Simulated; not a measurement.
# I(V) of Pt(100) / 5.0 Å / 2 layers Ir(100) / 4.5 Å / Pt(100), part 2 of 2

Wanted: I(V), the biased transmission and the potential profile of Pt(100) / 5.0 Å / 2 layers Ir(100) / 4.5 Å / Pt(100).

unnamed code; plane-wave DFT, PBE, PAW files; density and current solved under bias between two reservoirs (Landauer), atoms on ideal sites; PAW set soft_1.

So far. Step 2 (With a voltage probe of 25 meV): The biased cycles converged, and the potential of a lead differs from one period to the next by at most 38 meV, within some hundredths of an eV as wanted.

### 3. Coherent transport alone

The probe is taken away, which leaves coherent transport: elastic scattering and the film's resonances stay, the loss of phase and energy in the film goes, and states bound in the film are filled by rule, by the side they lie on.

s

input.yaml reads:

```yaml
crystal:
  lattice:
    - [2.7731313745, 0.0, 0.0]
    - [0.0, 2.7731313745, 0.0]
    - [0.0, 0.0, 72.4014787422]
  atoms:
    - { symbol: Pt, position: [0.0, 0.0, 0.0966831082] }
    - { symbol: Pt, position: [0.5, 0.5, 0.1237668091] }
    - { symbol: Pt, position: [0.0, 0.0, 0.1508505101] }
    - { symbol: Pt, position: [0.5, 0.5, 0.1779342111] }
    - { symbol: Pt, position: [0.0, 0.0, 0.205017912] }
    - { symbol: Pt, position: [0.5, 0.5, 0.232101613] }
    - { symbol: Pt, position: [0.0, 0.0, 0.259185314] }
    - { symbol: Pt, position: [0.5, 0.5, 0.2862690149] }
    - { symbol: Pt, position: [0.0, 0.0, 0.3133527159] }
    - { symbol: Pt, position: [0.5, 0.5, 0.3404364169] }
    - { symbol: Pt, position: [0.0, 0.0, 0.3675201179] }
    - { symbol: Pt, position: [0.5, 0.5, 0.3946038188] }
    - { symbol: Pt, position: [0.0, 0.0, 0.4216875198] }
    - { symbol: Ir, position: [0.5, 0.5, 0.4907468828] }
    - { symbol: Ir, position: [0.0, 0.0, 0.5161590535] }
    - { symbol: Pt, position: [0.0, 0.0, 0.5783124802] }
    - { symbol: Pt, position: [0.5, 0.5, 0.6053961812] }
    - { symbol: Pt, position: [0.0, 0.0, 0.6324798821] }
    - { symbol: Pt, position: [0.5, 0.5, 0.6595635831] }
    - { symbol: Pt, position: [0.0, 0.0, 0.6866472841] }
    - { symbol: Pt, position: [0.5, 0.5, 0.7137309851] }
    - { symbol: Pt, position: [0.0, 0.0, 0.740814686] }
    - { symbol: Pt, position: [0.5, 0.5, 0.767898387] }
    - { symbol: Pt, position: [0.0, 0.0, 0.794982088] }
    - { symbol: Pt, position: [0.5, 0.5, 0.8220657889] }
    - { symbol: Pt, position: [0.0, 0.0, 0.8491494899] }
    - { symbol: Pt, position: [0.5, 0.5, 0.8762331909] }
    - { symbol: Pt, position: [0.0, 0.0, 0.9033168918] }
kpoints:
  mp_grid: { grid: [7, 7, 1] }
hamiltonian:
  xc: pbe
  pseudopotentials: { kind: paw, paw: { folder: soft_1 } }
scf:
  occupations: { method: fermi_dirac, width: 0.1 }
  max_iter: 80
output:
  current_voltage:
    leads: [[5, 7], [20, 22]]
    bias: [0.5]
    kmesh: [14, 14]
    de: 0.036
    electrode_ends: [12, 15]
  write_potential: true
  write_density: true
  volumetric_format: npy
```

Run with:

```bash
dft run input.yaml --threads 4 --pin off --max-ram 15360MiB --backend cpu --events-out ev --progress --plain --runs-dir out
```

Numbers of over 12 decimals in the logs are rounded to 6 here.

What it wrote:

```text
[...]
Crystal: 28 atoms, lattice volume = 556.786 Å³
Basis set: ecut = 420 eV, 11093 PW (Γ)
Bands: 302, of which v1, the nominal top of the filled ones, is band 251 counted from 1 (250 counted from 0)
Symmetry: 8 space group operations
[...]
k-points: 10 of 49
[...]
SCF iter   1: F=—  HF=-349524.551260 eV  |F-HF|=—  |Δ(HF+E_count)|=         —  Δρ=9.80e-2  dr2=1.54e3  ethr=3.10e-3  ⟨swp⟩=6.4  Hψ=11379  notcnv=0  defer=68
[...]
SCF iter  14: F=-349510.205213 eV  HF=-349510.205213 eV  |F-HF|=7.06e-8  |Δ(HF+E_count)|=   1.69e-8  Δρ=2.18e-6  dr2=7.78e-8  ethr=1.99e-11  ⟨swp⟩=12.0  Hψ=11192  notcnv=0
SCF 1 converged in 14 iterations: F = -349510.205213 eV  dr2 = 7.78e-8
[...]
bias +0 V, iteration  1: dr2 2.65e-1 eV, mean Fermi level 16.3885 eV
bias +0 V, iteration  2: dr2 8.64e-3 eV, mean Fermi level 16.3873 eV
bias +0 V, iteration  3: dr2 3.64e-3 eV, mean Fermi level 16.3893 eV
bias +0 V, iteration  4: dr2 6.57e-4 eV, mean Fermi level 16.3893 eV
bias +0 V, iteration  5: dr2 1.27e-4 eV, mean Fermi level 16.3898 eV
bias +0 V, iteration  6: dr2 9.91e-6 eV, mean Fermi level 16.3896 eV
bias +0 V, iteration  7: dr2 3.78e-6 eV, mean Fermi level 16.3895 eV
bias +0 V, iteration  8: dr2 7.99e-7 eV, mean Fermi level 16.3895 eV
bias +0 V, iteration  9: dr2 6.84e-8 eV, mean Fermi level 16.3895 eV
bias +0.5 V, iteration  1: dr2 2.80e3 eV, mean Fermi level 16.4392 eV
bias +0.5 V, iteration  2: dr2 5.28e2 eV, mean Fermi level 16.4064 eV
bias +0.5 V, iteration  3: dr2 5.96e0 eV, mean Fermi level 16.3972 eV
bias +0.5 V, iteration  4: dr2 5.51e-1 eV, mean Fermi level 16.3985 eV
bias +0.5 V, iteration  5: dr2 1.62e-1 eV, mean Fermi level 16.3989 eV
bias +0.5 V, iteration  6: dr2 1.90e-4 eV, mean Fermi level 16.3989 eV
bias +0.5 V, iteration  7: dr2 1.19e-3 eV, mean Fermi level 16.3990 eV
bias +0.5 V, iteration  8: dr2 8.83e-4 eV, mean Fermi level 16.3990 eV
bias +0.5 V, iteration  9: dr2 5.48e-4 eV, mean Fermi level 16.3990 eV
bias +0.5 V, iteration 10: dr2 3.13e-5 eV, mean Fermi level 16.3990 eV
bias +0.5 V, iteration 11: dr2 8.87e-7 eV, mean Fermi level 16.3990 eV
bias +0.5 V, iteration 12: dr2 4.40e-8 eV, mean Fermi level 16.3990 eV
transmission: 195 of 1944 steps passed
transmission: 392 of 1944 steps passed
[...]
transmission: 1944 of 1944 steps passed
[...]
SCF converged after 14 iterations
Free energy (F): -349510.205213 eV
[...]
Internal energy: -349508.605431 eV  (E = F + TS)
E sigma→0 (E₀):  -349509.405322 eV
Entropy (-TS):   -1.599782 eV (-57.135 meV/atom)
Fermi energy:    16.384005 eV
[...]
--- Band table (eV; the first three rows and the last of 10) ---
  k-point 0: bands = [... 247 lower, 15.9375, 16.0065, 16.0069, 16.0556, 16.1183, 16.1266, 16.1708, 16.1712, ... 47 higher]
  k-point 1: bands = [... 247 lower, 15.6634, 15.6905, 15.6912, 15.9277, 15.9285, 15.9877, 16.0495, 16.0548, ... 47 higher]
  k-point 2: bands = [... 247 lower, 15.9036, 15.9049, 15.9945, 16.0549, 16.0895, 16.0901, 16.1764, 16.1776, ... 47 higher]
  k-point 9: bands = [... 247 lower, 16.9993, 17.0149, 17.0164, 17.2413, 17.3422, 17.3430, 17.9479, 18.1998, ... 47 higher]
--- Current–voltage curve ---
[...]
electrodes : end at 30.53 and 41.87 Å
  density    : 309 bands, filled at a thermal energy of 1.000e-1 eV; current at 300 K
[...]
At 0 V the conductance is 5.6739e-6 S, 7.3780e13 S/m².
  At 0.5 V, more electrons lie in bound states, which couple to no lead and are filled by their side, than have moved since 0 V: before a thin film that holds them the field can be low. See output.current_voltage.electrode_ends.
```

The job ended after 22 min (4 threads of Arm Neoverse N1, shared host; peak memory 4.1 GiB; 71 min of CPU time).

This step gave:

* conductance at 0 V: 7.38e13 S/m²
* conductance at 0 V per cell: 0.07323 G₀
* current at 0.5 V: 2.40e-6 A
* voltage drop at 0.5 V: 0.4956 V
* I/V at the lowest positive bias, per cell: 0.06194 G₀

Cell area 7.690 Å². The current through one cell, I by bias:

```
bias (V)  current through one cell, I (μA)
   0.000                                 0
   0.500                              2.40
```

Curves for up to five of the biases; the window between the two Fermi levels is ±V/2. Transmission per spin, zone mean against energy, zero at the mean Fermi level; read off at these points:

```csv
energy (eV),0 V,0.5 V
-0.540,-,0.101
-0.504,-,0.110
-0.432,-,0.123
-0.396,-,0.109
-0.324,-,0.0891
-0.288,0.105,0.0690
-0.252,0.122,0.0788
-0.216,0.102,0.0867
-0.180,0.0893,0.0817
-0.144,0.0727,0.0773
-0.072,0.0754,0.0670
-0.036,0.0702,0.0615
0.000,0.0855,0.0702
0.036,0.0659,0.0410
0.072,0.0474,0.0352
0.144,0.0303,0.0516
0.180,0.0382,0.0494
0.216,0.0446,0.0326
0.288,0.0497,0.0110
0.324,-,0.00815
0.396,-,0.00590
0.432,-,0.00608
0.504,-,0.00726
0.540,-,0.00918
```

Open channels of the leads at 0 V, zone mean against energy, zero at the Fermi level:

```csv
energy (eV),channels left,channels right
-0.288,2.39,2.39
-0.252,2.53,2.53
-0.216,2.45,2.45
-0.180,2.51,2.51
-0.144,2.51,2.51
-0.108,2.27,2.27
-0.072,2.12,2.12
-0.036,1.95,1.95
0.000,1.99,1.99
0.036,1.80,1.80
0.072,1.54,1.54
0.108,1.31,1.31
0.144,1.33,1.33
0.180,1.23,1.23
0.216,1.23,1.21
0.252,1.15,1.15
0.288,1.17,1.17
```

The Hartree potential energy less that at 0 V, planar mean, 0.5 V by z:

| z (Å) | Hartree potential energy less that at 0 V, planar mean, 0.5 V (eV) |
| --- | --- |
| 0.0 | 0.0113 |
| 2.5 | 0.124 |
| 5.0 | 0.234 |
| 7.5 | 0.259 |
| 10.0 | 0.260 |
| 12.5 | 0.259 |
| 15.0 | 0.259 |
| 17.5 | 0.258 |
| 20.0 | 0.256 |
| 22.5 | 0.258 |
| 25.0 | 0.257 |
| 27.5 | 0.257 |
| 30.0 | 0.254 |
| 32.5 | 0.148 |
| 35.0 | -0.102 |
| 37.5 | -0.110 |
| 40.0 | -0.192 |
| 42.5 | -0.237 |
| 45.0 | -0.238 |
| 47.5 | -0.239 |
| 50.0 | -0.239 |
| 52.5 | -0.238 |
| 55.0 | -0.239 |
| 57.5 | -0.240 |
| 60.0 | -0.240 |
| 62.5 | -0.240 |
| 65.0 | -0.240 |
| 67.5 | -0.208 |
| 70.0 | -0.0975 |

The conductance at 0 V is 7.4e13 S/m², 1.8 % under the 7.5e13 S/m² of the last finished run.

### 4. What came out

```
conductance at 0 V, with the probe       : 7.5e13 S/m²
current density at 0.5 V, with the probe : 3.01e13 A/m²
voltage drop at 0.5 V, with the probe    : 0.495 V
```

In words: With the voltage probe the junction passes 3.0e13 A/m² at 0.5 V and has a conductance of 7.5e13 S/m² at 0 V. With 0.075 G0 per surface cell the junction lies between tunnelling and contact. 99.1 % of the bias falls between the cuts in the two leads at 0.5 V, the rest at the reservoirs. On every other k-point the current with the probe differs by up to 52 % (at 0.5 V), so these currents give the order of magnitude alone. On every other k-point the current without the probe differs by up to 57 % (at 0.5 V), so these currents give the order of magnitude alone. With the voltage probe the current at 0.5 V is 0.965 times that of coherent transport alone, a difference no larger than the currents' own change on the half mesh. Spin-orbit coupling is left out, which matters for Ir and Pt. Ir(100) is stretched by 2.1 % in plane to fit Pt(100), at its own atomic volume.

[Logs are printed without paths, hosts, clocks, repeated set-up lines and the standing remarks that a program may print on its own settings, such as how far it seeks lower states.]

[Hosts, paths, dates, database ids (printed as entryN), source tags and the programs' standing remarks are cut or masked in the printed files.]
